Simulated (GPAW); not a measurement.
# Quasiparticle gap of GeS (puckered monolayer (GeS type)) in GPAW

Wanted: ground state, empty states, screening and self-energy for GeS (puckered monolayer (GeS type)).

Calculated with GPAW 26.7.0; LDA and many-body steps on it, plane waves.

## 1. The structure

The cell holds 4 atoms: 2 Ge and 2 S. Cell: a = 4.031 Å, b = 3.359 Å, c = 13.200 Å, α = 90.0°, β = 90.0°, γ = 90.0°. Vacuum lies along c.

The start is a generated structure, not a measured one.

## 2. Relaxation

This step: GPAW 26.7.0; DFT, LDA, plane waves, PAW.

Gaps follow bond lengths, so the structure is brought to rest first.

Contents of run.py:

```python
import json
import numpy as np
from gpaw.mpi import world
from ase import Atoms
from ase.constraints import FixSymmetry
from ase.filters import FrechetCellFilter
from ase.optimize import BFGS
from gpaw import GPAW, PW, FermiDirac

atoms = Atoms(['Ge', 'S', 'Ge', 'S'],
    cell=[[4.0308767100, 0.0000000000, 0.0000000000],
      [0.0000000000, 3.3590639250, 0.0000000000],
      [0.0000000000, 0.0000000000, 13.2000000000]],
    scaled_positions=[[0.1000000000, 0.0000000000, 0.5848248467],
      [0.5000000000, 0.5000000000, 0.5712528712],
      [0.6000000000, 0.5000000000, 0.4151751533],
      [0.0000000000, 0.0000000000, 0.4287471288]],
    pbc=(True, True, False))
atoms.set_constraint(FixSymmetry(atoms))
atoms.calc = GPAW(mode=PW(550),
    xc='LDA',
    kpts={'size': (8, 8, 1), 'gamma': True},
    occupations=FermiDirac(0.02),
    convergence={'density': 1e-5},
    txt='relax.txt')
steps = []
opt = BFGS(FrechetCellFilter(atoms, mask=[1, 1, 0, 0, 0, 1]), logfile='bfgs.log')
opt.attach(lambda: steps.append([atoms.get_potential_energy(), atoms.cell[:], atoms.positions.copy(), atoms.get_forces()]))
converged = opt.run(fmax=0.03, steps=50)
res = {'converged': bool(converged), 'steps': steps, 'cell': atoms.cell[:], 'frac': atoms.get_scaled_positions()}

if world.rank == 0:
    with open('result.json', 'w') as f:
        json.dump(res, f, default=lambda x: x.tolist())
```

The run is started by

```bash
> mpirun -n 16 gpaw python run.py
```

Numbers of over 12 decimals in the logs are rounded to 6 here.

Log:

```text
Step     Time          Energy          fmax
BFGS:    0       -19.321771        3.669379
BFGS:    1       -19.939451        1.908638
BFGS:    2       -20.304898        1.012807
[...]
BFGS:   18       -20.471682        0.071010
BFGS:   19       -20.473373        0.015898
```

Run time: 81 s. Hardware: 16 MPI ranks of AMD EPYC 7R43, shared host; peak memory 4.3 GiB.

Step by step:

```tsv
step	energy less that of the first step (eV)	largest force (eV/Å)
1	0.0000	3.6694
2	-0.6177	1.9084
3	-0.9831	0.5421
4	-1.0630	0.1116
5	-1.0805	0.2113
6	-1.0910	0.2856
7	-1.1082	0.3157
8	-1.1241	0.2363
9	-1.1320	0.0968
10	-1.1332	0.0508
11	-1.1335	0.0494
12	-1.1340	0.0561
13	-1.1350	0.0735
14	-1.1368	0.1062
15	-1.1395	0.1366
16	-1.1427	0.1448
17	-1.1453	0.1264
18	-1.1472	0.1005
19	-1.1499	0.0667
20	-1.1516	0.0159
```

The atoms that moved most (Å):

```tsv
atom	dx	dy	dz	length
S4	0.048	0.000	-0.208	0.214
S2	0.048	0.000	0.208	0.214
Ge1	-0.048	0.000	0.081	0.094
Ge3	-0.048	0.000	-0.081	0.094
```

Final coordinates:

```cif
data_structure
_symmetry_space_group_name_H-M 'P 1'
_symmetry_Int_Tables_number 1
_cell_length_a 3.9311
_cell_length_b 3.7195
_cell_length_c 13.2000
_cell_angle_alpha 90.000
_cell_angle_beta 90.000
_cell_angle_gamma 90.000
_cell_volume 193.01
loop_
_atom_site_label
_atom_site_type_symbol
_atom_site_fract_x
_atom_site_fract_y
_atom_site_fract_z
_atom_site_occupancy
Ge1 Ge 0.08775 0.00000 0.59092 1
S2 S 0.51220 0.50000 0.58704 1
Ge3 Ge 0.58775 0.50000 0.40908 1
S4 S 0.01220 0.00000 0.41296 1
```

## 3. Ground state

The ground-state density comes first.

Contents of run.py:

```python
import json
import numpy as np
from gpaw.mpi import world
from ase import Atoms
from gpaw import GPAW, PW, FermiDirac

atoms = Atoms(['Ge', 'S', 'Ge', 'S'],
    cell=[[3.9310801597, 0.0000000000, 0.0000000000],
      [0.0000000000, 3.7195342666, 0.0000000000],
      [0.0000000000, 0.0000000000, 13.2000000000]],
    scaled_positions=[[0.0877533479, 0.0000000000, 0.5909238419],
      [0.5122034775, 0.5000000000, 0.5870423890],
      [0.5877533479, 0.5000000000, 0.4090761581],
      [0.0122034775, 0.0000000000, 0.4129576110]],
    pbc=(True, True, False))
calc = GPAW(mode=PW(450),
    xc='LDA',
    kpts={'size': (8, 10, 1), 'gamma': True},
    occupations=FermiDirac(0.001),
    nbands=-8,
    convergence={'density': 1e-6, 'bands': -3},
    maxiter=100,
    txt='gs.txt')
atoms.calc = calc
res = {'energy': atoms.get_potential_energy()}
kpts = calc.get_ibz_k_points()
res['kpts'] = kpts
res['eigenvalues'] = [calc.get_eigenvalues(kpt=k) for k in range(len(kpts))]
res['n_electrons'] = calc.get_number_of_electrons()
calc.write('gs.gpw')

if world.rank == 0:
    with open('result.json', 'w') as f:
        json.dump(res, f, default=lambda x: x.tolist())
```

The run is started by

```bash
> mpirun -n 16 gpaw python run.py
```

Log:

```text
__  _  _
 | _ |_)|_||  |
 |__||  | ||/\| - 26.7.0

Input parameters:
  mode=PW(ecut=450.000000),
  convergence={'density': 1e-06, 'bands': -3},
  kpts=MonkhorstPack(size=(8, 10, 1), gamma=True),
  maxiter=100,
  nbands=-8,
  occupations=Occupations(name='fermi-dirac', width=0.001, fixmagmom=False),
  xc=XC(name='LDA')
  [... matrices ...]
Diagonalizing LCAO Hamiltonian
Converting LCAO to pw mode
   .---------.
  /|         |
 * |         |
 | |         |
 | |         |
 | |         |
 | |         |
 | |         |
 | |   S     |
 |Ge         |
 | |    Ge   |
 S |         |
 | |         |
 | |         |
 | |         |
 | |         |
 | .---------.
 |/         /
 *---------*

Atoms  # Å, Bohr magnetons
|   | symbol |        x |        y |        z |    initial magnetic moments |
| 0 |     Ge | 0.344965 | 0.000000 | 7.800195 | ( 0.0000,  0.0000,  0.0000) |
| 1 |      S | 2.013513 | 1.859767 | 7.748960 | ( 0.0000,  0.0000,  0.0000) |
| 2 |     Ge | 2.310506 | 1.859767 | 5.399805 | ( 0.0000,  0.0000,  0.0000) |
| 3 |      S | 0.047973 | 0.000000 | 5.451040 | ( 0.0000,  0.0000,  0.0000) |

Unit cell  # Å
| periodic |        x |        y |         z |   lengths |    angles |
|      yes | 3.931080 | 0.000000 |  0.000000 |  3.931080 | 90.000000 |
|      yes | 0.000000 | 3.719534 |  0.000000 |  3.719534 | 90.000000 |
|       no | 0.000000 | 0.000000 | 13.200000 | 13.200000 | 90.000000 |

Number of symmetries: 2
Symmetry operations  # r_c * U_cc + t_c -> r_c
|   | kind |            matrix            |
| 0 |  E   |  1, 0, 0,  0, 1, 0,  0, 0, 1 |
| 1 |  σ   |  1, 0, 0,  0,-1, 0,  0, 0, 1 |

BZ-sampling:
  Number of BZ points: 80
  Number of IBZ points: 30

  Monkhorst-Pack size: [8, 10, 1]
  Monkhorst-Pack shift: [0.0625, 0.05, 0.0]

K-points  # in reciprocal-cell coordinates
|     |                                coordinates |     weight |
|   0 | (  0.00000000,   0.00000000,   0.00000000) | 0.01250000 |
|   1 | (  0.00000000,   0.10000000,   0.00000000) | 0.02500000 |
|   2 | (  0.00000000,   0.20000000,   0.00000000) | 0.02500000 |
|   3 | (  0.00000000,   0.30000000,   0.00000000) | 0.02500000 |
|   4 | (  0.00000000,   0.40000000,   0.00000000) | 0.02500000 |
|   5 | (  0.00000000,   0.50000000,   0.00000000) | 0.01250000 |
|   6 | (  0.12500000,   0.00000000,   0.00000000) | 0.02500000 |
|   7 | (  0.12500000,   0.10000000,   0.00000000) | 0.05000000 |
|   8 | (  0.12500000,   0.20000000,   0.00000000) | 0.05000000 |
|   9 | (  0.12500000,   0.30000000,   0.00000000) | 0.05000000 |
| ... |                                            |            |
|  29 | (  0.50000000,   0.50000000,   0.00000000) | 0.01250000 |

Plane wave coefficients: 4225
Cutoff: 450.000000 eV

Spin-components: 1 (collinear spins)
Bands:           18
Projectors:      20
Spin-degeneracy: 2
Datatype:        complex128

  Storage: CPU
  Wave functions: 36_504_000 bytes (2_281_500 per core)
  Projectors: 46_644_000 bytes (2_915_250 per core)
  [... matrices ...]
Parallelization:
  kpt:    16
  domain: 1
  band:   1

Density:
  Valence electrons: 20.0
  Components: 1
  Grid points: [20 20 70]
  Charge: 0.0  # |e|

Potential:
  Grid points: [20 20 70]

species:
  Ge:
    name:    Germanium
    Z:       32.0
    valence: 4
    core:    28
    charge:  0.0  # [|e|]
    compensation charges:
      type: gauss
      rc: 0.32  # [Å]
      lmax: 2
    cutoffs:
      filter: 1.77  # [Å]
      core: 3.42  # [Å]
    projectors
    | kind |    occ | energy [eV] | rcut [Å] |
    |   4s |  2.000 |     -11.940 |    1.005 |
    |   4p |  2.000 |      -4.047 |    1.005 |
    |    s |        |      15.272 |    1.005 |
    |    p |        |      23.164 |    1.005 |
    |    d |        |       0.000 |    1.005 |

    Using partial waves for Ge as LCAO basis

  S:
    name:    Sulfur
    Z:       16.0
    valence: 6
    core:    10
    charge:  0.0  # [|e|]
    compensation charges:
      type: gauss
      rc: 0.24  # [Å]
      lmax: 2
    cutoffs:
      filter: 1.77  # [Å]
      core: 1.66  # [Å]
    projectors
    | kind |    occ | energy [eV] | rcut [Å] |
    |   3s |  2.000 |     -17.278 |    0.974 |
    |   3p |  4.000 |      -7.106 |    0.979 |
    |    s |        |       9.933 |    0.974 |
    |    p |        |      20.105 |    0.979 |
    |    d |        |       0.000 |    0.900 |

    Using partial waves for S as LCAO basis

Reference energy: -135684.803315  # eV

eigensolver:
  PPCG
  Converge bands: -3
  niter=2

density mixing:
  MSR1-Mixer
  Pratt-step length: 0.05
  Maximum mixing coefficient: 0.75
  Old densities: 10
  SVD Regularization: 0.005
  Good broyden scale: 1.0
  Trust region scale: 1.0
  Backstep threshold: 4.0
  History deletion threshold: 6.0
  Fourier metric: weight=20.0, sigma=0.015

occupation numbers:
  Fermi-Dirac:
    width: 0.0010  # eV

poisson solver:
  ecut: 3600.000000  # eV

xc functional:
  name: None

Initialization done in: 2.298 s

convergence criteria:
- Maximum integral of absolute [dens]ity change: 1e-06 electrons / valence electron
- Maximum [total energy] change in last 3 cyles: 0.0005 eV / valence electron
- Maximum integral of absolute [eigenst]ate change: 4e-08 eV^2 / valence electron
maximum number of iterations: 100

SCF iterations
|iter     |     time |      energy | eigst |  dens |
|iter:   1|  |  -20.850732 | +0.50 |       |
|iter:   2|  |  -20.784624 | -0.75 | -1.00 |
|iter:   3|  |  -20.476663 | -1.30 | -1.05 |
|iter:   4|  |  -20.463184 | -2.14 | -1.54 |
|iter:   5|  |  -20.460609 | -2.88 | -2.03 |
|iter:   6|  |  -20.460181c| -3.88 | -2.42 |
|iter:   7|  |  -20.460217c| -4.61 | -3.19 |
|iter:   8|  |  -20.460178c| -5.06 | -3.24 |
|iter:   9|  |  -20.460179c| -6.31 | -3.82 |
|iter:  10|  |  -20.460179c| -7.48c| -4.51 |
|iter:  11|  |  -20.460179c| -7.69c| -5.00 |
|iter:  12|  |  -20.460179c| -8.22c| -5.55 |
|iter:  13|  |  -20.460179c| -8.53c| -6.02c|

Converged in 13 steps
SCF loop duration: 2.807 s (0.216 s/step)
Energy contributions relative to reference atoms: (reference = -135684.803315)
  [... matrices ...]
Energy contributions:
  Kinetic:          30.261233
  Coulomb:         -29.737098
  Zero:              0.084558
  External:          0.000000
  Xc:              -21.068871
  Entropy:          -0.000000
  Spinorbit:         0.000000
  ----------------------------
  Free energy:     -20.460179
  Extrapolated:    -20.460179

dipole moment: (-18.856653, -24.197609, 0.000832)  # |e|*Ang

Fermi level: 0.204
Eigenvalues  # (at kpt = [0.000, 0.000, 0.000])
| band index |      eig [eV] | occ [0-2] |
|          0 |       -15.102 |     2.000 |
|        ... |               |           |
|          2 |        -7.773 |     2.000 |
|          3 |        -5.718 |     2.000 |
|          4 |        -4.487 |     2.000 |
|          5 |        -4.365 |     2.000 |
|          6 |        -4.155 |     2.000 |
|          7 |        -2.540 |     2.000 |
|          8 |        -2.529 |     2.000 |
|          9 |        -0.841 |     2.000 |
|         10 |         1.161 |     0.000 |
|         11 |         2.483 |     0.000 |
|         12 |         3.613 |     0.000 |
|         13 |         3.780 |     0.000 |
|         14 |         4.445 |     0.000 |
|         15 |         5.461 |     0.000 |
|         16 |         5.597 |     0.000 |
|         17 |         6.004 |     0.000 |

Gap: 1.147 eV
Transition (v -> c):
  (s=0, k=18, n=9, [0.38, 0.00, 0.00]) -> (s=0, k=4, n=10, [0.00, 0.40, 0.00])
Direct/indirect transitions are different
Direct gap: 1.318 eV
Transition at: (s=0, k=18, n=9, [0.38, 0.00, 0.00])
vacuum-level: 4.447  # V
# Writing to gs.gpw (mode='')
  [... matrices ...]
```

The job ended after 8.4 s (16 MPI ranks; peak memory 2.9 GiB; 2.1 min of CPU time).

This step gave:

```
total energy               : -20.46 eV
gap                        : 1.147 eV
k of the valence top       : 0.375, 0, 0
k of the conduction bottom : 0, 0.4, 0
least direct gap           : 1.318 eV
```

The gap is indirect, with the least direct gap 0.17 eV higher.

## 4. Bands along the symmetry lines

The cheap functional maps the bands first; the places of the edges decide which points the dearer methods must see.

Contents of run.py:

```python
import json
import numpy as np
from gpaw.mpi import world
from gpaw import GPAW

path = [[0.000000, 0.000000, 0.000000],
    [0.062500, 0.000000, 0.000000],
    [0.125000, 0.000000, 0.000000],
    [0.187500, 0.000000, 0.000000],
    [0.250000, 0.000000, 0.000000],
    [0.312500, 0.000000, 0.000000],
    [0.375000, 0.000000, 0.000000],
    [0.437500, 0.000000, 0.000000],
    [0.500000, 0.000000, 0.000000],
    [0.500000, 0.062500, 0.000000],
    [0.500000, 0.125000, 0.000000],
    [0.500000, 0.187500, 0.000000],
    [0.500000, 0.250000, 0.000000],
    [0.500000, 0.312500, 0.000000],
    [0.500000, 0.375000, 0.000000],
    [0.500000, 0.437500, 0.000000],
    [0.500000, 0.500000, 0.000000],
    [0.437500, 0.500000, 0.000000],
    [0.375000, 0.500000, 0.000000],
    [0.312500, 0.500000, 0.000000],
    [0.250000, 0.500000, 0.000000],
    [0.187500, 0.500000, 0.000000],
    [0.125000, 0.500000, 0.000000],
    [0.062500, 0.500000, 0.000000],
    [0.000000, 0.500000, 0.000000],
    [0.000000, 0.437500, 0.000000],
    [0.000000, 0.375000, 0.000000],
    [0.000000, 0.312500, 0.000000],
    [0.000000, 0.250000, 0.000000],
    [0.000000, 0.187500, 0.000000],
    [0.000000, 0.125000, 0.000000],
    [0.000000, 0.062500, 0.000000],
    [0.000000, 0.000000, 0.000000]]
calc = GPAW('gs.gpw').fixed_density(kpts=path,
    symmetry='off',
    nbands=20,
    convergence={'bands': 16},
    txt='bands.txt')
res = {}
kpts = calc.get_ibz_k_points()
res['kpts'] = kpts
res['eigenvalues'] = [calc.get_eigenvalues(kpt=k) for k in range(len(kpts))]
res['n_electrons'] = calc.get_number_of_electrons()

if world.rank == 0:
    with open('result.json', 'w') as f:
        json.dump(res, f, default=lambda x: x.tolist())
```

The run is started by

```bash
> mpirun -n 16 gpaw python run.py
```

Log:

```text
Diagonalizing LCAO Hamiltonian
Converting LCAO to pw mode
convergence criteria:
- Maximum integral of absolute [eigenst]ate change: 4e-08 eV^2 / valence electron
maximum number of iterations: 100

SCF iterations
|iter     |     time |      energy | eigst |  dens |
|iter:   1|  |             | +0.54 |       |
|iter:   2|  |             | -0.33 |       |
|iter:   3|  |             | -1.45 |       |
[...]
|iter:   9|  |             | -6.29 |       |
|iter:  10|  |             | -6.92 |       |
|iter:  11|  |             | -7.57c|       |
SCF steps: 11
  __  _  _
 | _ |_)|_||  |
 |__||  | ||/\| - 26.7.0

Input parameters:
  mode=PW(ecut=450.000000),
  convergence={'bands': 16},
  gpts=array([20, 20, 70]),
  kpts=KPoints(kpts=array([[0.    , 0.    , 0.    ],
         [0.0625, 0.    , 0.    ],
         [0.125 , 0.    , 0.    ],
         [0.1875, 0.    , 0.    ],
         [0.25  , 0.    , 0.    ],
         [0.3125, 0.    , 0.    ],
         [0.375 , 0.    , 0.    ],
[...]
[0.5   , 0.0625, 0.    ],
[...]
[0.5   , 0.1875, 0.    ],
[...]
[0.5   , 0.3125, 0.    ],
[...]
[0.1875, 0.5   , 0.    ],
[...]
[0.0625, 0.5   , 0.    ],
[...]
[0.    , 0.25  , 0.    ],
         [0.    , 0.1875, 0.    ],
         [0.    , 0.125 , 0.    ],
         [0.    , 0.0625, 0.    ],
         [0.    , 0.    , 0.    ]])),
  maxiter=100,
  nbands=20,
  occupations=Occupations(name='fermi-dirac', width=0.001, fixmagmom=False),
  parallel={},
  symmetry=Symmetry(point_group=False, time_reversal=False),
  xc=XC(name='LDA')
  [... matrices ...]
timing:  # [seconds]
  Total: 0.092  # ━━━━━━━━━━━━━━━━━━━━━━━━━━━━━━━━━━━━━━━━━━━━━━━━━━━━━━━━━━━
```

The job ended after 7.9 s (16 MPI ranks; peak memory 2.8 GiB).

Numbers from this step:

| Property | Result |
| --- | --- |
| gap | 1.193 eV |
| k of the valence top | 0.375, 0, 0 |
| k of the conduction bottom | 0, 0.375, 0 |
| least direct gap | 1.318 eV |

The gap is 1.193 eV, +0.046 eV from the run before at this level.

Electronic bands along the path, in eV, zero at the top of the highest filled band:

```tsv
point	band 7	band 8	band 9	band 10	band 11	band 12	band 13	band 14
Γ	-3.97	-2.36	-2.35	-0.66	1.34	2.66	3.79	3.96
halfway	-3.18	-2.17	-1.09	-0.74	1.66	2.23	2.87	3.30
X	-2.51	-2.51	-0.53	-0.53	1.80	1.80	2.28	2.28
halfway	-3.21	-3.21	-1.80	-1.80	2.96	2.96	3.82	3.82
S	-4.42	-4.42	-2.17	-2.17	3.43	3.43	5.13	5.13
halfway	-3.36	-3.36	-1.92	-1.92	2.81	2.81	3.66	3.66
Y	-2.58	-2.58	-0.87	-0.87	1.61	1.61	1.94	1.94
halfway	-3.38	-2.29	-1.04	-0.98	1.65	2.16	2.76	3.54
Γ	-3.97	-2.36	-2.35	-0.66	1.34	2.66	3.79	3.96
```

## 5. Empty states on the mesh, 8×8×1 mesh, 323 bands

The sums over transitions need many empty states on a uniform mesh; this step solves for them.

Contents of run.py:

```python
import json
import numpy as np
from gpaw.mpi import world
from gpaw import GPAW

calc = GPAW('gs.gpw').fixed_density(kpts={'size': (8, 8, 1), 'gamma': True},
    parallel={'domain': 1, 'band': 1},
    txt='nscf.txt')
calc.diagonalize_full_hamiltonian(nbands=323)
calc.write('full.gpw', mode='all')
res = {}
kpts = calc.get_ibz_k_points()
res['kpts'] = kpts
res['eigenvalues'] = [calc.get_eigenvalues(kpt=k) for k in range(len(kpts))]
res['n_electrons'] = calc.get_number_of_electrons()

if world.rank == 0:
    with open('result.json', 'w') as f:
        json.dump(res, f, default=lambda x: x.tolist())
```

The run is started by

```bash
> mpirun -n 16 gpaw python run.py
```

Log:

```text
Diagonalizing LCAO Hamiltonian
Converting LCAO to pw mode
convergence criteria:
- Maximum integral of absolute [eigenst]ate change: 4e-08 eV^2 / valence electron
maximum number of iterations: 100

SCF iterations
|iter     |     time |      energy | eigst |  dens |
|iter:   1|  |             | +0.47 |       |
|iter:   2|  |             | -0.67 |       |
|iter:   3|  |             | -1.61 |       |
[...]
|iter:   9|  |             | -6.28 |       |
|iter:  10|  |             | -6.98 |       |
|iter:  11|  |             | -7.53c|       |
SCF steps: 11
  __  _  _
 | _ |_)|_||  |
 |__||  | ||/\| - 26.7.0

Input parameters:
  mode=PW(ecut=450.000000),
  convergence={'density': 1e-06, 'bands': -3},
  gpts=array([20, 20, 70]),
  kpts=MonkhorstPack(size=(8, 8, 1), gamma=True),
  maxiter=100,
  nbands=18,
  occupations=Occupations(name='fermi-dirac', width=0.001, fixmagmom=False),
  parallel={'domain': 1, 'band': 1},
  xc=XC(name='LDA')
Matrix size: 4225x4225
# Writing to full.gpw (mode='all')
  [... matrices ...]

timing:  # [seconds]
  Total: 90.773  # ━━━━━━━━━━━━━━━━━━━━━━━━━━━━━━━━━━━━━━━━━━━━━━━━━━━━━━━━━━
```

The job ended after 97 s (16 MPI ranks; peak memory 21 GiB).

This step gave:

```
gap                                                           : 1.193 eV
k of the valence top                                          : 0.375, 0, 0
k of the conduction bottom                                    : 0, 0.375, 0
least direct gap                                              : 1.318 eV
k points computed                                             : 25
lowest point of the top converged band, above the valence top : 75.8686 eV
```

On this mesh the gap is 1.193 eV. The earlier step found 1.147 eV, so this mesh misses an edge.

(Continued in part 2 of 2.)

[Paths, hosts, dates, memory and timing lines, banners, echoed tables and standing remarks are left out of the program output.]

[Logs are printed without paths, hosts, clocks, repeated set-up lines and the standing remarks that a program may print on its own settings, such as how far it seeks lower states.]

[Runs of the session that timed out or met a known fault of the program may be left out.]

[Hosts, paths, dates, database ids (printed as entryN), source tags and the programs' standing remarks are cut or masked in the printed files.]
